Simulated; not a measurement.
**Simulated STM of Cr(110)-(2x1)-Co surface alloy**

Aim: Tersoff-Hamann images and vacuum spectra of Cr(110)-(2x1)-Co surface alloy.

Main program and level: unnamed code; plane-wave DFT, PBE, built-in PAW, in the first sound run; inputs show where later runs differ.

### 1. Set-up

The cell holds 8 atoms: 7 Cr and 1 Co. Its edges and angles: a = 4.988 Å, b = 2.494 Å, c = 23.409 Å, α = 90.0°, β = 90.0°, γ = 70.5°. Vacuum lies along c.

### 2. Relaxation

The structure is relaxed first, because levels and dipoles at a surface follow the positions of the outer atoms.

input.yaml

```yaml
crystal:
  lattice:
    - [4.9883063258, 0.0, 0.0]
    - [0.8313843876, 2.3515101531, 0.0]
    - [0.0, 0.0, 23.4094025895]
  atoms:
    - { symbol: Cr, position: [0.0, 0.0, 0.3631019616] }
    - { symbol: Cr, position: [0.5, 0.0, 0.3631019616] }
    - { symbol: Cr, position: [0.25, 0.5, 0.4500955327] }
    - { symbol: Cr, position: [0.75, 0.5, 0.4500955327] }
    - { symbol: Cr, position: [0.0, 0.0, 0.5370891039] }
    - { symbol: Cr, position: [0.5, 0.0, 0.5370891039] }
    - { symbol: Cr, position: [0.25, 0.5, 0.6240826751] }
    - { symbol: Co, position: [0.75, 0.5, 0.6368980384], spin: 2.0 }
magnetization:
  spin_polarized: true
kpoints:
  mp_grid: { grid: [6, 12, 1] }
hamiltonian:
  xc: pbe
scf:
  occupations: { method: fermi_dirac, width: 0.1 }
  convergence: { dr2_threshold: 1.0e-08 }
efield:
  axis: 3
  dipole_correction: true
  ramp_position: 0.97
  ramp_width: 0.06
relax:
  f_tol: 0.015
  max_steps: 90
  constraints: [{ sites: [0, 1, 2, 3] }]
output:
  write_potential: true
  write_density: true
  volumetric_format: npy
```

Launch:

```sh
$ dft run input.yaml --threads 4 --pin off --max-ram 6144MiB --backend cpu --events-out ev --progress --plain --runs-dir out
```

Numbers of over 12 decimals in the logs are rounded to 6 here.

Output:

```text
Engine: dft, aarch64-unknown-linux-gnu
Pseudopotentials: kind: paw
Pseudopotential: Cr, paw, valence charge 14, recommended cutoff 420 eV (normal), Cr.paw
Pseudopotential: Co, paw, valence charge 17, recommended cutoff 420 eV (normal), Co.paw
Functional definition: PBE
  parameter kappa = 0.804
  parameter beta = 0.066725
  exchange = pbe_x(kappa = kappa, mu = beta*pi^2/3)
  correlation = pbe_c(beta = beta)
Crystal: 8 atoms, lattice volume = 274.594 Å³
Basis set: ecut = 420 eV, 5365 PW (Γ), exchange–correlation on 72×36×320 points (8 copies of the dense FFT grid, shifted against one another)
Bands: 71, of which v1, the nominal top of the filled ones, is band 58 counted from 1 (57 counted from 0)
Symmetry: 2 space group operations
k-points: 38 of 72
Non-local potential: Cr, projectors of the file, l = 0: 3, l = 1: 2, l = 2: 3, l = 3: 1
Non-local potential: Co, projectors of the file, l = 0: 3, l = 1: 2, l = 2: 3, l = 3: 1
PAW form: soft (Blöchl's): semilocal exchange-correlation on the pseudo side does not see the compensation charge
PAW one-centre angular grid: Cr, 590 points (default); XC on 64 Gauss nodes
PAW one-centre angular grid: Co, 590 points (default); XC on 64 Gauss nodes
Initial density: superposition of atomic densities (neutral atoms: chi_scale 0, normalization atom)
Starting moments: Σ|m| = 2 μB on 1 of 8 sites
Initial wavefunctions: pseudopotential atomic-orbital guess
Functional: x = pbe(κ = 0.804, μ = 0.219515), c = pbe(β = 0.066725)
SCF iter   1: F=—  HF=-28778.709596 eV  |F-HF|=—  |Δ(HF+E_count)|=         —  Δρ=6.51e-2 (↑6.47e-2 ↓6.51e-2)  dr2=4.88e1  dr2_m=7.55e-2  M=1.954 μB ∫|m|=2.152 μB  β_m=1.00  ethr=3.10e-3  p=-0.000 e·Å  D=-2.59e-7 V/Å  ΔV_dip=0.00 eV  dr2_dipole=6.98e-1  V_vac-E_F(+/−)=6.61/6.61 eV  ⟨swp⟩=8.6  Hψ=24856  notcnv=0
Mixer restart at iter 1: flushing history
efield: sawtooth ramp at fractional position 0.9700 (set: `efield.ramp_position`, or a place that a band, a saddle search or an elastic batch's reference lends), width 0.0600; the density the first Hamiltonian is built on has a dipole p = -0.000 e·Å; the dipole correction subtracts the counter field D = -2.59e-7 V/Å, which shifts the + side's vacuum level by +0.00 eV against the − side's; the planar-averaged density in the ramp window peaks in size at 1.0e-5 e/Å³
preconditioner: auto → LDOS  [metal: Δε(μ)=0.010 eV  Ē_g=3.928 eV  σ=0.100 eV  W_gap=0.03  n_scr=46 (ndim 8)  ℏωp=16.0 eV  f_vac=0.569  D(μ)=8.79/eV (n_scr^D=46)]
spin=Collinear: LDOS preconditioning applied to the charge; magnetization (m = ρ↑ − ρ↓) channel mixes plain (no charge-response kernel on spin).
SCF iter   2: F=—  HF=-28765.608188 eV  |F-HF|=—  |Δ(HF+E_count)|=    1.31e1  Δρ=1.90e-2 (↑1.90e-2 ↓1.89e-2)  dr2=5.04e0  dr2_m=4.98e-3  M=1.963 μB ∫|m|=2.247 μB  β_m=0.35  ethr=3.10e-3  p=0.000 e·Å  D=2.29e-4 V/Å  ΔV_dip=-0.01 eV  dr2_dipole=6.54e-2  V_vac-E_F(+/−)=6.14/6.14 eV  ⟨swp⟩=3.2  Hψ=14088  notcnv=0
density mixer auto → msr1: a metal under ldos (density of states about μ 3.09 of a free-electron gas's, 46 screened modes)
SCF iter   3: F=—  HF=-28764.971926 eV  |F-HF|=—  |Δ(HF+E_count)|=   6.36e-1  Δρ=7.78e-3 (↑7.78e-3 ↓7.76e-3)  dr2=4.41e-1  dr2_m=3.08e-3  M=1.935 μB ∫|m|=2.286 μB  β_m=0.52  ethr=3.10e-3  p=0.002 e·Å  D=1.49e-3 V/Å  ΔV_dip=-0.03 eV  dr2_dipole=2.04e-4  V_vac-E_F(+/−)=5.65/5.69 eV  ⟨swp⟩=2.3  Hψ=9096  notcnv=0
SCF iter   4: F=—  HF=-28765.142340 eV  |F-HF|=—  |Δ(HF+E_count)|=   1.70e-1  Δρ=3.48e-3 (↑2.41e-3 ↓3.48e-3)  dr2=6.13e-2  dr2_m=8.30e-3  M=1.875 μB ∫|m|=2.271 μB  β_m=0.63  ethr=3.83e-4  p=-0.000 e·Å  D=-2.90e-4 V/Å  ΔV_dip=0.01 eV  dr2_dipole=6.49e-3  V_vac-E_F(+/−)=5.22/5.21 eV  ⟨swp⟩=6.2  Hψ=13527  notcnv=0
SCF iter   5: F=—  HF=-28765.185616 eV  |F-HF|=—  |Δ(HF+E_count)|=         —  Δρ=3.82e-3 (↑3.82e-3 ↓2.91e-3)  dr2=1.53e-2  dr2_m=2.60e-2  M=1.821 μB ∫|m|=2.225 μB  β_m=0.63  ethr=5.33e-5  p=0.002 e·Å  D=1.22e-3 V/Å  ΔV_dip=-0.03 eV  dr2_dipole=4.37e-3  V_vac-E_F(+/−)=5.04/5.07 eV  ⟨swp⟩=2.2  Hψ=11126  notcnv=0
SCF iter   6: F=—  HF=-28765.189662 eV  |F-HF|=—  |Δ(HF+E_count)|=   4.05e-3  Δρ=1.95e-3 (↑1.80e-3 ↓1.95e-3)  dr2=2.72e-3  dr2_m=8.22e-3  M=1.801 μB ∫|m|=2.207 μB  β_m=0.82  ethr=1.33e-5  p=-0.001 e·Å  D=-8.20e-4 V/Å  ΔV_dip=0.02 eV  dr2_dipole=4.96e-5  V_vac-E_F(+/−)=5.00/4.98 eV  ⟨swp⟩=2.9  Hψ=9689  notcnv=0
SCF iter   7: F=—  HF=-28765.192785 eV  |F-HF|=—  |Δ(HF+E_count)|=   3.12e-3  Δρ=1.23e-3 (↑1.23e-3 ↓9.77e-4)  dr2=1.32e-2  dr2_m=1.33e-3  M=1.781 μB ∫|m|=2.185 μB  β_m=0.73  ethr=2.37e-6  p=-0.001 e·Å  D=-8.06e-4 V/Å  ΔV_dip=0.02 eV  dr2_dipole=3.60e-3  V_vac-E_F(+/−)=4.95/4.93 eV  ⟨swp⟩=3.0  Hψ=12107  notcnv=0
SCF iter   8: F=—  HF=-28765.190498 eV  |F-HF|=—  |Δ(HF+E_count)|=   2.29e-3  Δρ=2.01e-4 (↑1.96e-4 ↓2.01e-4)  dr2=2.83e-4  dr2_m=3.16e-5  M=1.778 μB ∫|m|=2.180 μB  β_m=0.74  ethr=2.37e-6  p=-0.003 e·Å  D=-1.98e-3 V/Å  ΔV_dip=0.05 eV  dr2_dipole=3.01e-5  V_vac-E_F(+/−)=4.94/4.90 eV  ⟨swp⟩=2.5  Hψ=10410  notcnv=0
SCF iter   9: F=—  HF=-28765.190520 eV  |F-HF|=—  |Δ(HF+E_count)|=   2.21e-5  Δρ=1.89e-4 (↑1.73e-4 ↓1.89e-4)  dr2=5.10e-5  dr2_m=6.96e-5  M=1.784 μB ∫|m|=2.180 μB  β_m=0.87  ethr=2.46e-7  p=-0.003 e·Å  D=-2.08e-3 V/Å  ΔV_dip=0.05 eV  dr2_dipole=1.41e-6  V_vac-E_F(+/−)=4.95/4.90 eV  ⟨swp⟩=3.2  Hψ=11133  notcnv=0
SCF iter  10: F=—  HF=-28765.190543 eV  |F-HF|=—  |Δ(HF+E_count)|=   2.31e-5  Δρ=1.62e-4 (↑1.50e-4 ↓1.62e-4)  dr2=1.68e-5  dr2_m=5.69e-5  M=1.792 μB ∫|m|=2.181 μB  β_m=0.94  ethr=4.44e-8  p=-0.003 e·Å  D=-2.06e-3 V/Å  ΔV_dip=0.05 eV  dr2_dipole=1.14e-8  V_vac-E_F(+/−)=4.95/4.90 eV  ⟨swp⟩=2.6  Hψ=10494  notcnv=0
SCF iter  11: F=—  HF=-28765.190552 eV  |F-HF|=—  |Δ(HF+E_count)|=   9.62e-6  Δρ=1.60e-4 (↑1.60e-4 ↓1.25e-4)  dr2=1.44e-5  dr2_m=4.88e-5  M=1.796 μB ∫|m|=2.181 μB  β_m=0.49  ethr=1.46e-8  p=-0.003 e·Å  D=-2.16e-3 V/Å  ΔV_dip=0.05 eV  dr2_dipole=8.67e-8  V_vac-E_F(+/−)=4.95/4.90 eV  ⟨swp⟩=3.0  Hψ=11503  notcnv=0
SCF iter  12: F=—  HF=-28765.190568 eV  |F-HF|=—  |Δ(HF+E_count)|=   1.58e-5  Δρ=1.28e-4 (↑1.13e-4 ↓1.28e-4)  dr2=1.26e-5  dr2_m=3.39e-5  M=1.805 μB ∫|m|=2.182 μB  β_m=0.19  ethr=1.25e-8  p=-0.003 e·Å  D=-2.17e-3 V/Å  ΔV_dip=0.05 eV  dr2_dipole=9.33e-8  V_vac-E_F(+/−)=4.95/4.90 eV  ⟨swp⟩=3.2  Hψ=12293  notcnv=0
SCF iter  13: F=—  HF=-28765.190576 eV  |F-HF|=—  |Δ(HF+E_count)|=   8.22e-6  Δρ=9.92e-5 (↑9.92e-5 ↓9.78e-5)  dr2=1.32e-6  dr2_m=2.40e-5  M=1.814 μB ∫|m|=2.183 μB  β_m=0.42  ethr=1.10e-8  p=-0.003 e·Å  D=-2.22e-3 V/Å  ΔV_dip=0.05 eV  dr2_dipole=1.11e-7  V_vac-E_F(+/−)=4.95/4.90 eV  ⟨swp⟩=3.4  Hψ=11983  notcnv=0
[...]
SCF iter   4: F=—  HF=-28765.676637 eV  |F-HF|=—  |Δ(HF+E_count)|=   1.89e-4  Δρ=2.14e-4 (↑1.27e-4 ↓2.14e-4)  dr2=2.10e-4  dr2_m=1.76e-5  M=1.371 μB ∫|m|=1.807 μB  β_m=0.51  ethr=3.71e-7  p=0.015 e·Å  D=9.84e-3 V/Å  ΔV_dip=-0.23 eV  dr2_dipole=2.89e-5  V_vac-E_F(+/−)=4.69/4.92 eV  ⟨swp⟩=2.6  Hψ=10242  notcnv=0
SCF iter   5: F=—  HF=-28765.676623 eV  |F-HF|=—  |Δ(HF+E_count)|=   1.41e-5  Δρ=5.88e-5 (↑5.45e-5 ↓5.88e-5)  dr2=1.04e-5  dr2_m=6.49e-6  M=1.372 μB ∫|m|=1.808 μB  β_m=0.65  ethr=1.83e-7  p=0.015 e·Å  D=9.78e-3 V/Å  ΔV_dip=-0.23 eV  dr2_dipole=2.25e-6  V_vac-E_F(+/−)=4.69/4.92 eV  ⟨swp⟩=2.9  Hψ=10213  notcnv=0
SCF iter   6: F=—  HF=-28765.676625 eV  |F-HF|=—  |Δ(HF+E_count)|=   1.89e-6  Δρ=2.19e-5 (↑2.19e-5 ↓2.06e-5)  dr2=4.82e-6  dr2_m=1.11e-7  M=1.372 μB ∫|m|=1.807 μB  β_m=0.56  ethr=9.06e-9  p=0.015 e·Å  D=9.84e-3 V/Å  ΔV_dip=-0.23 eV  dr2_dipole=4.03e-7  V_vac-E_F(+/−)=4.69/4.92 eV  ⟨swp⟩=3.2  Hψ=10993  notcnv=0
SCF iter   7: F=—  HF=-28765.676625 eV  |F-HF|=—  |Δ(HF+E_count)|=   9.70e-8  Δρ=7.48e-6 (↑6.38e-6 ↓7.48e-6)  dr2=6.88e-7  dr2_m=5.56e-8  M=1.372 μB ∫|m|=1.807 μB  β_m=0.56  ethr=4.19e-9  p=0.015 e·Å  D=9.85e-3 V/Å  ΔV_dip=-0.23 eV  dr2_dipole=1.35e-7  V_vac-E_F(+/−)=4.69/4.92 eV  ⟨swp⟩=2.4  Hψ=10079  notcnv=0
SCF iter   8: F=—  HF=-28765.676625 eV  |F-HF|=—  |Δ(HF+E_count)|=   2.69e-7  Δρ=4.80e-6 (↑4.80e-6 ↓4.47e-6)  dr2=5.39e-8  dr2_m=4.59e-8  M=1.372 μB ∫|m|=1.808 μB  β_m=0.76  ethr=5.98e-10  p=0.015 e·Å  D=9.86e-3 V/Å  ΔV_dip=-0.23 eV  dr2_dipole=5.26e-9  V_vac-E_F(+/−)=4.69/4.92 eV  ⟨swp⟩=2.5  Hψ=9075  notcnv=0
SCF iter   9: F=—  HF=-28765.676625 eV  |F-HF|=—  |Δ(HF+E_count)|=   7.86e-8  Δρ=3.30e-6 (↑3.30e-6 ↓2.84e-6)  dr2=3.30e-8  dr2_m=1.63e-8  M=1.372 μB ∫|m|=1.808 μB  β_m=0.87  ethr=4.68e-11  p=0.015 e·Å  D=9.86e-3 V/Å  ΔV_dip=-0.23 eV  dr2_dipole=5.46e-9  V_vac-E_F(+/−)=4.69/4.92 eV  ⟨swp⟩=3.4  Hψ=12893  notcnv=0
SCF iter  10: F=—  HF=-28765.676625 eV  |F-HF|=—  |Δ(HF+E_count)|=   1.01e-9  Δρ=2.30e-6 (↑2.23e-6 ↓2.30e-6)  dr2=2.26e-8  dr2_m=7.67e-9  M=1.372 μB ∫|m|=1.807 μB  β_m=0.92  ethr=2.87e-11  p=0.015 e·Å  D=9.87e-3 V/Å  ΔV_dip=-0.23 eV  dr2_dipole=5.01e-10  V_vac-E_F(+/−)=4.69/4.92 eV  ⟨swp⟩=2.6  Hψ=11998  notcnv=0
SCF iter  11: F=—  HF=-28765.676625 eV  |F-HF|=—  |Δ(HF+E_count)|=   4.79e-9  Δρ=1.90e-6 (↑1.90e-6 ↓1.32e-6)  dr2=1.36e-8  dr2_m=3.71e-9  M=1.372 μB ∫|m|=1.807 μB  β_m=0.88  ethr=1.96e-11  p=0.015 e·Å  D=9.87e-3 V/Å  ΔV_dip=-0.23 eV  dr2_dipole=2.68e-10  V_vac-E_F(+/−)=4.69/4.92 eV  ⟨swp⟩=2.9  Hψ=12571  notcnv=0
SCF iter  12: F=—  HF=-28765.676625 eV  |F-HF|=—  |Δ(HF+E_count)|=   3.11e-9  Δρ=1.36e-6 (↑1.36e-6 ↓1.06e-6)  dr2=1.13e-8  dr2_m=1.57e-9  M=1.372 μB ∫|m|=1.807 μB  β_m=0.85  ethr=1.18e-11  p=0.015 e·Å  D=9.87e-3 V/Å  ΔV_dip=-0.23 eV  dr2_dipole=2.38e-9  V_vac-E_F(+/−)=4.69/4.92 eV  ⟨swp⟩=3.0  Hψ=13454  notcnv=0
SCF iter  13: F=—  HF=-28765.676625 eV  |F-HF|=—  |Δ(HF+E_count)|=  2.47e-10  Δρ=6.92e-7 (↑6.92e-7 ↓5.40e-7)  dr2=3.81e-9  dr2_m=3.05e-10  M=1.372 μB ∫|m|=1.807 μB  β_m=0.71  ethr=9.79e-12  p=0.015 e·Å  D=9.87e-3 V/Å  ΔV_dip=-0.23 eV  dr2_dipole=1.56e-10  V_vac-E_F(+/−)=4.69/4.92 eV  ⟨swp⟩=2.9  Hψ=11054  notcnv=0
SCF iter  14: F=-28765.676625 eV  HF=-28765.676625 eV  |F-HF|=1.59e-9  |Δ(HF+E_count)|=  3.02e-10  Δρ=5.20e-7 (↑3.32e-7 ↓5.20e-7)  dr2=2.07e-9  dr2_m=8.60e-11  M=1.372 μB ∫|m|=1.807 μB  ethr=3.31e-12  p=0.015 e·Å  D=9.87e-3 V/Å  ΔV_dip=-0.23 eV  dr2_dipole=1.72e-10  V_vac-E_F(+/−)=4.69/4.92 eV  ⟨swp⟩=6.2  Hψ=34151  notcnv=0
SCF 5 converged in 14 iterations: F = -28765.676625 eV  dr2 = 2.07e-9
relax step   5: F+E_penalty+E_count = -28765.67662514 eV  Δ(F+E_penalty+E_count) = -1.663e-3 eV  max|allowed force component| = 1.070e-2 eV/Å  Δτ_max = 0.0185 Å  (14 SCF iters, accepted)
NSCF: frozen V_eff on 38 k-points
the band table was solved once a step of the walk had ended and its energy, with any forces and stress, was formed, with the checks that follow a solve (24051 applications of the Hamiltonian). They found nothing against the state; the energy, forces and stress were not computed again (output.eigenvalues in the input reference)
WARN: The output density's exchange-correlation potential varies sharply where the density is thin. Do not read a vacuum level from v_tot or v_xc, or from such a field of the output density. On a cell that repeats whose density bears no net charge and no dipole along the vacuum's axis use v_es (v_loc + v_h of the components); under efield.dipole_correction with no amplitude use v_es + v_field, which holds any externa [...]
SCF converged after 14 iterations
Magnetization: 1.3722 μB (58.1861 up, 56.8139 down)
Absolute magnetization: 1.8449 μB (∫|ρ↑−ρ↓|, with the PAW one-centre terms)
Spin contamination: 0.3776 ħ² per cell (⟨S²⟩ above its minimum at these occupations)
Per-site moments (μB) at R_I (Å): [(-0.011091, 1.028838), (-0.011091, 1.028838), (-0.00591019, 1.012369), (-0.023686, 1.026807), (0.069132, 0.964081), (0.069132, 0.964081), (0.00792755, 0.964081), (1.336940, 0.990727)]
Free energy (F): -28765.676625 eV
Harris-Foulkes:  -28765.676625 eV  (|F-HF|=1.59e-9)
Internal energy: -28765.347138 eV  (E = F + TS)
E sigma→0 (E₀):  -28765.511882 eV
Entropy (-TS):   -0.329487 eV (-41.186 meV/atom)
Fermi energy:    3.404784 eV
Dipole field:    D = 0.009883 V/Å  (p = 0.014997 e·Å, saw-weighted, corrected)
Work function:   Φ+ = 4.6860 eV   Φ− = 4.9174 eV
Levels:          The Fermi level and band energies are counted from a zero that moves with the ramp; work functions are not
--- Per-component energies (eV) ---
  E_band       = -3072.258730
  E_kinetic    = 2848.306477
  E_local      = -188000.628843  (includes V_loc(G=0)·N_el)
  E_nonlocal   = 1008.542061
  E_hartree    = 92343.385672
  E_xc         = -1132.586562
  E_vxc        = -1446.658894  (∫ρ·V_xc dr)
  E_paw        = -9881.830828  (= ΣΔE_a)
  E_vpaw       = -2168.739836  (= ΣTr[D̂ρ^β])
  E_aug_tail   = 0.002629  (compensation charges beyond the density's cutoff)
  E_efield     = 0.000074  (sawtooth field / dipole correction)
  E_vefield    = 0.143355  (∫n·V_field dr)
  E_ewald      = 74049.462182
  E_smearing   = -0.329487  (= −TS)
  E_closure    = -0.000000  (closes the sum)
  Σ components = -28765.676625   (vs F -28765.676625, Δ=0.00e0)
--- Forces (eV/Å), atoms counted from 1 ---
  atom   1  Cr    -0.00687750     0.06799578     0.69107909
  atom   2  Cr     0.00687750    -0.06799578     0.69107909
  atom   3  Cr     0.00000000     0.00000000    -0.63289640
  atom   4  Cr     0.00000000     0.00000000    -0.75765062
  atom   5  Cr     0.01070187     0.00169693     0.00740636
  atom   6  Cr    -0.01070187    -0.00169693     0.00740636
  atom   7  Cr     0.00000000     0.00000000    -0.00221061
  atom   8  Co     0.00000000     0.00000000    -0.00423476
  max |Σ_I F_I| component: 2.15e-5 eV/Å
--- Band table (eV; the first three rows and the last of 76) ---
  k-point 0 ↑: bands = [... 54 lower, 2.6131, 2.7215, 3.3319, 3.3765, 3.8122, 3.9468, 4.1881, 4.2845, ... 9 higher]
  k-point 1 ↑: bands = [... 54 lower, 2.5313, 2.7527, 3.1304, 3.2749, 3.5518, 3.7578, 3.7972, 4.0506, ... 9 higher]
  k-point 2 ↑: bands = [... 54 lower, 2.6223, 2.6895, 2.7901, 3.0272, 3.2883, 3.3870, 3.6077, 3.8838, ... 9 higher]
  k-point 37 ↓: bands = [... 54 lower, 2.8731, 2.9038, 3.3062, 3.5983, 3.7373, 3.7421, 4.1101, 4.2189, ... 9 higher]
--- Relaxed structure (5 steps of the walk, 5 accepted, 0 SCFs on fresh bases) ---
  F+E_penalty+E_count = -28765.67662514 eV   max|allowed force component| = 1.070e-2 eV/Å
  atoms:
    - { symbol: Cr, position: [0.0, 0.0, 0.3631019616] }
    - { symbol: Cr, position: [0.5, 0.0, 0.3631019616] }
    - { symbol: Cr, position: [0.25, 0.5, 0.450096] }
    - { symbol: Cr, position: [0.750000, 0.5, 0.450096] }
    - { symbol: Cr, position: [0.00113698, -0.018586, 0.535895] }
    - { symbol: Cr, position: [0.498863, 0.018586, 0.535895] }
    - { symbol: Cr, position: [0.25, 0.5, 0.615507] }
    - { symbol: Co, position: [0.750000, 0.5, 0.617018] }
```

Wall time 6.5 min (4 threads of Arm Neoverse V1, shared host); peak memory 1.4 GiB.

The steps of the relaxation:

| step | energy less that of the first step (eV) | largest force component (eV/Å) |
| --- | --- | --- |
| 1 | 0.0000 | 1.4718 |
| 2 | -0.3184 | 0.9865 |
| 3 | -0.4717 | 0.1762 |
| 4 | -0.4844 | 0.0821 |
| 5 | -0.4860 | 0.0107 |

The run keeps the 2 symmetry operations that it works with, so distortions that break them were not tested.

The atoms that moved most (Å):

| atom | dx | dy | dz | length |
| --- | --- | --- | --- | --- |
| Co8 | 0.000 | 0.000 | -0.465 | 0.465 |
| Cr7 | 0.000 | 0.000 | -0.201 | 0.201 |
| Cr6 | 0.010 | 0.044 | -0.028 | 0.053 |
| Cr5 | -0.010 | -0.044 | -0.028 | 0.053 |

This step gave:

```
energy at zero smearing        : -28765.5119 eV
total moment                   : 1.372 μB
site moments                   : -0.01109, -0.01109, -0.005910, -0.02369, 0.06913, 0.06913, 0.007928, 1.337 μB
work function, upper face      : 4.686 eV
work function, lower face      : 4.917 eV
dipole along the normal        : 0.01500 e·Å
step between the vacuum levels : -0.2314 eV
```

Site moment by atom:

| atom | site moment (μB) |
| --- | --- |
| Cr1 | -0.01 |
| Cr2 | -0.01 |
| Cr3 | -0.01 |
| Cr4 | -0.02 |
| Cr5 | 0.07 |
| Cr6 | 0.07 |
| Cr7 | 0.01 |
| Co8 | 1.34 |

The relaxation took 5 steps and lowered the energy by 0.49 eV; the largest force on the free atoms ends at 0.011 eV/Å.

The work function of the upper face is 4.69 eV.

(Continued in part 2 of 3.)

[Logs are printed without paths, hosts, clocks, repeated set-up lines and the standing remarks that a program may print on its own settings, such as how far it seeks lower states.]

[Hosts, paths, dates, database ids (printed as entryN), source tags and the programs' standing remarks are cut or masked in the printed files.]
